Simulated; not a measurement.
# Simulated STM of Pt(110)-(3x1)-Tl surface alloy

Wanted: filled- and empty-state images of Pt(110)-(3x1)-Tl surface alloy.

Calculated with an electronic-structure code; plane-wave DFT, LDA, built-in PAW, in the first sound run; inputs show where later runs differ.

Report form: the programs' logs are mostly left out.

## Step 1: The starting structure

The cell holds 15 atoms: 14 Pt and 1 Tl. Cell: a = 3.920 Å, b = 8.316 Å, c = 22.988 Å, α = 90.0°, β = 90.0°, γ = 90.0°. Vacuum lies along c.

## Step 2: Relaxation

The structure is relaxed first, because levels and dipoles at a surface follow the positions of the outer atoms.

input.yaml

```yaml
crystal:
  lattice:
    - [3.92, 0.0, 0.0]
    - [0.0, 8.3155757468, 0.0]
    - [0.0, 0.0, 22.9877171645]
  atoms:
    - { symbol: Pt, position: [0.0, 0.0, 0.3697626841] }
    - { symbol: Pt, position: [0.0, 0.33333333, 0.3697626841] }
    - { symbol: Pt, position: [0.0, 0.66666667, 0.3697626841] }
    - { symbol: Pt, position: [0.5, 0.16666667, 0.4300526764] }
    - { symbol: Pt, position: [0.5, 0.5, 0.4300526764] }
    - { symbol: Pt, position: [0.5, 0.83333333, 0.4300526764] }
    - { symbol: Pt, position: [0.0, 0.0, 0.4903426687] }
    - { symbol: Pt, position: [0.0, 0.33333333, 0.4903426687] }
    - { symbol: Pt, position: [0.0, 0.66666667, 0.4903426687] }
    - { symbol: Pt, position: [0.5, 0.16666667, 0.550632661] }
    - { symbol: Pt, position: [0.5, 0.5, 0.550632661] }
    - { symbol: Pt, position: [0.5, 0.83333333, 0.550632661] }
    - { symbol: Pt, position: [0.0, 0.0, 0.6109226533] }
    - { symbol: Pt, position: [0.0, 0.33333333, 0.6109226533] }
    - { symbol: Tl, position: [0.0, 0.66666667, 0.6302373159] }
kpoints:
  mp_grid: { grid: [7, 4, 1] }
hamiltonian:
  xc: lda
scf:
  occupations: { method: fermi_dirac, width: 0.1 }
  convergence: { dr2_threshold: 1.0e-08 }
efield:
  axis: 3
  dipole_correction: true
  ramp_position: 0.97
  ramp_width: 0.06
relax:
  f_tol: 0.015
  max_steps: 90
  constraints: [{ sites: [0, 1, 2, 3, 4, 5] }]
output:
  write_potential: true
  write_density: true
  volumetric_format: npy
```

The run is started by

```bash
$ dft run input.yaml --threads 4 --pin off --max-ram 6144MiB --backend cpu --events-out ev --progress --plain --runs-dir out
```

Wall time 2.6 min (4 threads of AMD EPYC 7R13 (Zen 3), shared host); peak memory 2.8 GiB; 10 min of CPU time.

The steps of the relaxation:

| step | energy less that of the first step (eV) | largest force component (eV/Å) |
| --- | --- | --- |
| 1 | 0.0000 | 1.3077 |
| 2 | -0.3519 | 0.6668 |
| 3 | -0.3951 | 0.0742 |
| 4 | -0.3975 | 0.0164 |
| 5 | -0.3976 | 0.0045 |

Forces are held to the 4 operations that the run works with; a distortion that breaks them can't arise in this run.

The atoms that moved most (Å):

| atom | dx | dy | dz | length |
| --- | --- | --- | --- | --- |
| Pt14 | 0.000 | 0.017 | -0.233 | 0.233 |
| Pt13 | 0.000 | -0.017 | -0.233 | 0.233 |
| Pt7 | 0.000 | 0.006 | -0.097 | 0.097 |
| Pt8 | 0.000 | -0.006 | -0.097 | 0.097 |
| Tl15 | 0.000 | 0.000 | -0.089 | 0.089 |
| Pt10 | 0.000 | 0.000 | 0.044 | 0.044 |
| Pt11 | 0.000 | 0.026 | 0.022 | 0.034 |
| Pt12 | 0.000 | -0.026 | 0.022 | 0.034 |

This step gave:

| Quantity | Value |
| --- | --- |
| energy at zero smearing | -182567.7863 eV |
| work function, upper face | 5.080 eV |
| work function, lower face | 5.650 eV |
| dipole along the normal | 0.1027 e·Å |
| step between the vacuum levels | -0.5699 eV |

The relaxation took 5 steps and lowered the energy by 0.40 eV; the largest force on the free atoms ends at 0.0045 eV/Å.

The work function of the upper face is 5.08 eV.

## Step 3: Images and spectra

This step: plane-wave DFT, LDA, built-in PAW; Tersoff-Hamann images.

In the Tersoff-Hamann model the current follows the density of the states between the Fermi level and the bias, at the tip's place. That density is a faint tail, so the mesh is dense, empty bands are added and converged tightly, and narrow windows give the spectrum.

input.yaml

```yaml
crystal:
  lattice:
    - [3.92, 0.0, 0.0]
    - [0.0, 8.3155757468, 0.0]
    - [0.0, 0.0, 22.9877171645]
  atoms:
    - { symbol: Pt, position: [0.0, 1.7e-09, 0.3697626841] }
    - { symbol: Pt, position: [0.0, 0.3333333317, 0.3697626841] }
    - { symbol: Pt, position: [0.0, 0.6666666667, 0.3697626841] }
    - { symbol: Pt, position: [0.5, 0.1666666667, 0.4300526764] }
    - { symbol: Pt, position: [0.5, 0.5000000017, 0.4300526764] }
    - { symbol: Pt, position: [0.5, 0.8333333317, 0.4300526764] }
    - { symbol: Pt, position: [0.0, 0.0007538682, 0.4861432223] }
    - { symbol: Pt, position: [0.0, 0.3325794651, 0.4861432223] }
    - { symbol: Pt, position: [0.0, 0.6666666667, 0.4915772517] }
    - { symbol: Pt, position: [0.5, 0.1666666667, 0.5525651223] }
    - { symbol: Pt, position: [0.5, 0.503180632, 0.5515804801] }
    - { symbol: Pt, position: [0.5, 0.8301527013, 0.5515804801] }
    - { symbol: Pt, position: [0.0, -0.0020107682, 0.6008016664] }
    - { symbol: Pt, position: [0.0, 0.3353441015, 0.6008016664] }
    - { symbol: Tl, position: [0.0, 0.6666666667, 0.6263466873] }
kpoints:
  mp_grid: { grid: [16, 8, 1] }
hamiltonian:
  xc: lda
scf:
  occupations: { method: fermi_dirac, width: 0.05 }
  convergence: { dr2_threshold: 1.0e-09 }
  n_extra_bands: 30
efield:
  axis: 3
  dipole_correction: true
  ramp_position: 0.97
  ramp_width: 0.06
output:
  band_densities:
    - { e_range: [-0.2, 0] }
    - { e_range: [-0.7, 0] }
    - { e_range: [-1.5, 0] }
    - { e_range: [0, 0.2] }
    - { e_range: [0, 0.7] }
    - { e_range: [0, 1.5] }
    - { e_range: [-2.0, -1.8] }
    - { e_range: [-1.8, -1.6] }
    - { e_range: [-1.6, -1.4] }
    - { e_range: [-1.4, -1.2] }
    - { e_range: [-1.2, -1.0] }
    - { e_range: [-1.0, -0.8] }
    - { e_range: [-0.8, -0.6] }
    - { e_range: [-0.6, -0.4] }
    - { e_range: [-0.4, -0.2] }
    - { e_range: [0.2, 0.4] }
    - { e_range: [0.4, 0.6] }
    - { e_range: [0.6, 0.8] }
    - { e_range: [0.8, 1.0] }
    - { e_range: [1.0, 1.2] }
    - { e_range: [1.2, 1.4] }
    - { e_range: [1.4, 1.6] }
    - { e_range: [1.6, 1.8] }
    - { e_range: [1.8, 2.0] }
  band_residual_tolerance: 0.0001
  dos: { projected: true, e_range: [-5, 4] }
  write_potential: true
  write_density: true
  volumetric_format: npy
```

Wall time 3 min (4 threads); peak memory 4.8 GiB; 12 min of CPU time.

This step gave:

- energy at zero smearing: -182567.7718 eV
- work function, upper face: 5.092 eV
- work function, lower face: 5.677 eV
- dipole along the normal: 0.1052 e·Å
- decay constant at -0.2 V: 1.236 Å⁻¹
- decay constant at -0.7 V: 1.247 Å⁻¹
- decay constant at -1.5 V: 1.274 Å⁻¹
- decay constant at +0.2 V: 1.226 Å⁻¹
- decay constant at +0.7 V: 1.223 Å⁻¹
- decay constant at +1.5 V: 1.106 Å⁻¹
- step between the vacuum levels: -0.5842 eV

Tip height over the top atom over a1 and a2. Constant current at the density 7.345e-05 e/Å^3, sample bias +0.2 V.

Values in Å, 12 rows by 16 columns, each cell a mean:
```
2.67 2.66 2.63 2.58 2.51 2.44 2.36 2.31 2.30 2.33 2.40 2.47 2.54 2.60 2.64 2.67
2.62 2.60 2.57 2.51 2.44 2.37 2.28 2.23 2.21 2.25 2.32 2.40 2.47 2.54 2.58 2.61
2.63 2.61 2.58 2.51 2.44 2.34 2.24 2.17 2.15 2.19 2.28 2.38 2.47 2.54 2.59 2.62
2.68 2.67 2.63 2.57 2.48 2.38 2.27 2.18 2.16 2.21 2.32 2.42 2.52 2.60 2.65 2.68
2.67 2.65 2.61 2.55 2.46 2.37 2.26 2.17 2.15 2.20 2.30 2.41 2.50 2.58 2.63 2.66
2.61 2.60 2.56 2.50 2.42 2.34 2.25 2.18 2.16 2.20 2.28 2.37 2.46 2.53 2.58 2.60
2.64 2.63 2.59 2.54 2.47 2.40 2.32 2.27 2.25 2.28 2.35 2.43 2.50 2.57 2.61 2.63
2.68 2.67 2.64 2.59 2.53 2.46 2.38 2.33 2.32 2.35 2.41 2.48 2.55 2.61 2.65 2.68
2.65 2.64 2.61 2.56 2.50 2.43 2.36 2.31 2.30 2.32 2.39 2.45 2.52 2.58 2.62 2.64
2.58 2.56 2.54 2.49 2.43 2.37 2.30 2.26 2.25 2.27 2.33 2.39 2.45 2.51 2.55 2.57
2.60 2.59 2.56 2.51 2.45 2.39 2.32 2.27 2.26 2.29 2.35 2.41 2.48 2.54 2.57 2.60
2.67 2.66 2.63 2.58 2.52 2.45 2.38 2.33 2.31 2.34 2.41 2.48 2.55 2.61 2.64 2.67
```
Columns: a1 from 0 to 0.963; rows upwards: a2 from 0 to 0.967.

Tip height over the top atom over a1 and a2. Constant current at the density 7.050e-06 e/Å^3, sample bias +0.7 V.

Values in Å, 12 rows by 16 columns, each cell a mean:
```
4.06 4.05 4.04 4.02 4.00 3.98 3.95 3.94 3.94 3.95 3.96 3.98 4.01 4.03 4.05 4.06
4.02 4.01 4.00 3.97 3.94 3.91 3.88 3.87 3.86 3.87 3.90 3.93 3.96 3.99 4.01 4.02
4.04 4.03 4.01 3.97 3.93 3.88 3.84 3.81 3.80 3.82 3.86 3.90 3.95 3.99 4.02 4.03
4.07 4.06 4.03 3.99 3.95 3.89 3.84 3.80 3.79 3.81 3.86 3.91 3.97 4.01 4.04 4.06
4.06 4.05 4.02 3.99 3.94 3.89 3.84 3.80 3.79 3.81 3.86 3.91 3.96 4.00 4.03 4.05
4.02 4.02 4.00 3.97 3.93 3.89 3.85 3.83 3.82 3.83 3.87 3.90 3.94 3.98 4.01 4.02
4.03 4.03 4.01 3.99 3.96 3.94 3.91 3.90 3.89 3.90 3.92 3.95 3.98 4.00 4.02 4.03
4.08 4.07 4.06 4.04 4.02 4.00 3.98 3.97 3.96 3.97 3.99 4.01 4.03 4.05 4.06 4.07
4.10 4.10 4.09 4.07 4.05 4.04 4.02 4.01 4.01 4.01 4.03 4.04 4.06 4.08 4.09 4.10
4.11 4.10 4.09 4.08 4.06 4.04 4.03 4.02 4.01 4.02 4.03 4.05 4.07 4.09 4.10 4.11
4.11 4.10 4.09 4.08 4.06 4.04 4.03 4.02 4.01 4.02 4.03 4.05 4.07 4.08 4.10 4.11
4.10 4.09 4.08 4.06 4.04 4.03 4.01 4.00 3.99 4.00 4.02 4.03 4.05 4.07 4.09 4.09
```
Columns: a1 from 0 to 0.963; rows upwards: a2 from 0 to 0.967.

Tip height over the top atom over a1 and a2. Constant current at the density 7.643e-04 e/Å^3, sample bias +1.5 V.

Ten even steps from '0' (1.95 Å) to '9' (3.00 Å), each cell a mean:
```
444443332211111111223334444
444443332221111112223334444
555544433222111122233444555
776666554433322333445566667
888877766554444445566777888
999988877666555566677888999
999999887776666667778899999
999999887776666667778899999
999988877665555556677888999
888877766554444445566777888
766666554433322333445566666
555544433222111122233444555
444443332221111112223334444
444443332211111111223334444
444433332211111111223333444
444333322211000011222333344
333333221110000001112233333
333322221100000000112222333
333322221100000000112222333
333333222110000001122233333
444333322211100111222333344
444433332211111111223333444
```
Columns: a1 from 0 to 0.963; rows upwards: a2 from 0 to 0.967.

Tip height over the top atom over a1 and a2. Constant current at the density 5.030e-04 e/Å^3, sample bias -1.5 V.

Ten even steps from '_' (1.89 Å) to '@' (2.95 Å), each cell a mean:
```
++++++++++++====------::::::::::::------====++++++++++
******++++++++====----::::::::::::----====++++++++****
************++++====----::::::::----====++++**********
############****++++==------------==++++****##########
%%%%%%%%%%######**++++====----====++++**######%%%%%%%%
@@@@@@@@@@%%%%####****++++====++++****####%%%%@@@@@@@@
@@@@@@@@@@@@%%%%####**++++++++++++**####%%%%@@@@@@@@@@
@@@@@@@@@@@@%%%%####**++++++++++++**####%%%%@@@@@@@@@@
@@@@@@@@%%%%%%####****++========++****####%%%%%%@@@@@@
%%%%%%%%%%######**++++====----====++++**######%%%%%%%%
##########******++====------------====++******########
**********++++++====----::::::::----====++++++********
******++++++++====----::::::::::::----====++++++++****
++++++++++++====------::::::::::::------====++++++++++
++++++++========----::::........::::----========++++++
++++========------::::............::::------========++
========------::::::....________....::::::------======
====--------::::::....____________....::::::--------==
====--------::::::....____________....::::::--------==
==========------::::....________....::::------========
++++========------::::............::::------========++
++++++++========----::::........::::----========++++++
```
Columns: a1 from 0 to 0.963; rows upwards: a2 from 0 to 0.967.

Density over a1 and a2. Constant height 4 Å over the top atom, sample bias -0.7 V.

Ten even steps from '_' (0.25 × 1e-5 e/Å³) to '@' (2.08 × 1e-5 e/Å³), each cell a mean:
```
::::::::::::::............................::::::::::::
------------::::::::::............::::::::::----------
============------::::::::::::::::::::------==========
********++++++====--------------------====++++++******
##########****++++========----========++++****########
@@@@%%%%%%####****++++++========++++++****####%%%%%%@@
@@@@@@@@%%%%####****++++++++++++++++****####%%%%@@@@@@
@@@@@@@@%%%%####****++++++++++++++++****####%%%%@@@@@@
@@@@%%%%%%####****++++============++++****####%%%%%%@@
########******++++========----========++++******######
******++++++++====--------------------====++++++++****
==========--------::::::::::::::::::::--------========
------------::::::::................::::::::----------
::::::::::::::............................::::::::::::
..................____________________................
............________________________________..........
______________________________________________________
______________________________________________________
______________________________________________________
....________________________________________________..
............________________________________..........
..................____________________................
```
Columns: a1 from 0 to 0.963; rows upwards: a2 from 0 to 0.967.

Table of local density of states 4 A over the top atom by energy, zero at the Fermi level; values in e/(Å³ eV):

| energy (eV) | mean over the cell | over Tl (atom 15) | over Pt (atom 13) |
| --- | --- | --- | --- |
| -1.90 | 2.1e-6 | 5.5e-6 | 1.3e-6 |
| -1.70 | 3.5e-6 | 7.2e-6 | 3.0e-6 |
| -1.50 | 6.0e-6 | 1.2e-5 | 4.8e-6 |
| -1.30 | 4.6e-6 | 9.2e-6 | 4.0e-6 |
| -1.10 | 2.9e-6 | 5.5e-6 | 3.6e-6 |
| -0.90 | 2.5e-6 | 7.0e-6 | 2.2e-6 |
| -0.70 | 6.2e-6 | 1.7e-5 | 4.5e-6 |
| -0.50 | 7.2e-6 | 1.9e-5 | 5.0e-6 |
| -0.30 | 1.7e-5 | 4.4e-5 | 1.0e-5 |
| -0.10 | 1.5e-5 | 3.4e-5 | 1.3e-5 |
| 0.10 | 9.7e-6 | 1.2e-5 | 1.2e-5 |
| 0.30 | 1.3e-5 | 8.5e-6 | 1.8e-5 |
| 0.50 | 9.7e-6 | 1.7e-5 | 1.1e-5 |
| 0.70 | 6.9e-6 | 1.6e-5 | 5.7e-6 |
| 0.90 | 1.2e-5 | 3.9e-5 | 6.5e-6 |
| 1.10 | 1.2e-5 | 3.2e-5 | 7.3e-6 |
| 1.30 | 3.7e-5 | 1.1e-4 | 1.5e-5 |
| 1.50 | 6.7e-5 | 1.6e-4 | 3.7e-5 |
| 1.70 | 5.0e-5 | 1.1e-4 | 3.6e-5 |
| 1.90 | 5.3e-5 | 9.3e-5 | 4.6e-5 |

States from -0.2 to 0 eV. Planar mean of the window's density against height over the top atom:

| height over the top atom (Å) | planar mean of the window's density (e/Å³) |
| --- | --- |
| 1.50 | 0.00102 |
| 1.75 | 6.1e-4 |
| 2.00 | 3.5e-4 |
| 2.25 | 2.0e-4 |
| 2.50 | 1.1e-4 |
| 2.75 | 6.3e-5 |
| 3.00 | 3.4e-5 |
| 3.25 | 1.9e-5 |
| 3.50 | 1.0e-5 |
| 3.75 | 5.5e-6 |
| 4.00 | 3.0e-6 |
| 4.25 | 1.6e-6 |
| 4.50 | 8.6e-7 |
| 4.75 | 4.6e-7 |
| 5.00 | 2.5e-7 |
| 5.25 | 1.3e-7 |
| 5.50 | 7.1e-8 |
| 5.75 | 3.8e-8 |
| 6.00 | 2.0e-8 |
| 6.25 | 1.1e-8 |
| 6.50 | 5.9e-9 |
| 6.75 | 3.2e-9 |
| 7.00 | 1.7e-9 |

Projected DOS per atom over height of the atomic layer and energy from the Fermi level. Layers: Pt3 Pt3 Pt3 Pt3 Pt2 Tl from below.

Ten even steps from '0' (0.15 states/eV) to '9' (2.65 states/eV), each cell a mean:
```
000002
000001
000002
000001
000001
000002
000001
000001
111120
766340
965571
753671
744560
845561
734462
634361
644451
765650
655650
454560
475670
142420
```
Columns: height of the atomic layer (Å) from 8.5 to 14.4 (not evenly spaced); rows upwards: energy from the Fermi level (eV) from -4.97 to 3.92.

Band density in the cb plane at fractional x = 0.000, with atoms of Pt and Tl within 0.2 Å of it.

Values in Å⁻³, 12 rows by 16 columns, each cell a mean:
```
0.00 0.04 0.12 0.06 0.06 0.10 0.02 0.10 0.07 0.01 0.00 0.00 0.00 0.00 0.00 0.00
0.00 0.00 0.01 0.01 0.01 0.01 0.00 0.02 0.01 0.00 0.00 0.00 0.00 0.00 0.00 0.00
0.00 0.01 0.04 0.01 0.01 0.03 0.00 0.00 0.00 0.00 0.00 0.00 0.00 0.00 0.00 0.00
0.00 0.03 0.13 0.05 0.03 0.08 0.02 0.00 0.00 0.01 0.00 0.00 0.00 0.00 0.00 0.00
0.00 0.03 0.11 0.04 0.02 0.07 0.01 0.00 0.00 0.01 0.00 0.00 0.00 0.00 0.00 0.00
0.00 0.00 0.02 0.00 0.00 0.01 0.00 0.00 0.00 0.00 0.00 0.00 0.00 0.00 0.00 0.00
0.00 0.01 0.03 0.01 0.01 0.03 0.00 0.04 0.02 0.00 0.00 0.00 0.00 0.00 0.00 0.00
0.00 0.05 0.15 0.08 0.09 0.15 0.03 0.12 0.09 0.01 0.00 0.00 0.00 0.00 0.00 0.00
0.00 0.04 0.12 0.05 0.06 0.10 0.02 0.08 0.08 0.01 0.00 0.00 0.00 0.00 0.00 0.00
0.00 0.01 0.02 0.00 0.00 0.01 0.00 0.01 0.01 0.00 0.00 0.00 0.00 0.00 0.00 0.00
0.00 0.01 0.04 0.01 0.01 0.03 0.00 0.03 0.02 0.00 0.00 0.00 0.00 0.00 0.00 0.00
0.00 0.06 0.15 0.07 0.10 0.14 0.03 0.11 0.10 0.01 0.00 0.00 0.00 0.00 0.00 0.00
```
Columns run along c (16.0 Å, from fractional 0.27 to 0.96 of the cell), rows up along b (8.3 Å). Atoms in or near the plane, at fractional coordinates: Pt at (0.37, 0.00), Pt at (0.37, 0.33), Pt at (0.37, 0.67), Pt at (0.49, 0.00), Pt at (0.49, 0.33), Pt at (0.49, 0.67), Pt at (0.60, 0.00), Pt at (0.60, 0.34), Tl at (0.63, 0.67).

Band density in the cb plane at fractional x = 0.000, with atoms of Pt and Tl within 0.2 Å of it.

Ten steps, logarithmic in the rise over the least value, from '0' (0.00 × 1e-1 Å⁻³) to '9' (9.17 × 1e-1 Å⁻³), each cell a mean:
```
00235788862378776326887753100000000000000000
00124677741256765214787542100000000000000000
00112344320023432112455321100000000000000000
00112222210011221001222211100000000000000000
00124455431024553210011222110000000000000000
01246777763146776421002222210000000000000000
01357999984268888642001122221000000000000000
01357999984268888642001122221000000000000000
01246788863146776431002222210000000000000000
01134555531024553210011222210000000000000000
00112222210011221001122111100000000000000000
00112233320023332102454321100000000000000000
00124677641246664214687532100000000000000000
00135788862368776325887653100000000000000000
00246788862378887426888753100000000000000000
00235788852367776315788753100000000000000000
00124566631145664213577532100000000000000000
00112333210012331001233211000000000000000000
00112222210012221001222211000000000000000000
00124566531135654112566432100000000000000000
00135788751267776314788753100000000000000000
00246888862378887426888753100000000000000000
```
Columns run along c (16.0 Å, from fractional 0.27 to 0.96 of the cell), rows up along b (8.3 Å). Atoms in or near the plane, at fractional coordinates: Pt at (0.37, 0.00), Pt at (0.37, 0.33), Pt at (0.37, 0.67), Pt at (0.49, 0.00), Pt at (0.49, 0.33), Pt at (0.49, 0.67), Pt at (0.60, 0.00), Pt at (0.60, 0.34), Tl at (0.63, 0.67).

(Continued in part 2 of 2.)

[Logs are printed without paths, hosts, clocks, repeated set-up lines and the standing remarks that a program may print on its own settings, such as how far it seeks lower states.]

[Hosts, paths, dates, database ids (printed as entryN), source tags and the programs' standing remarks are cut or masked in the printed files.]
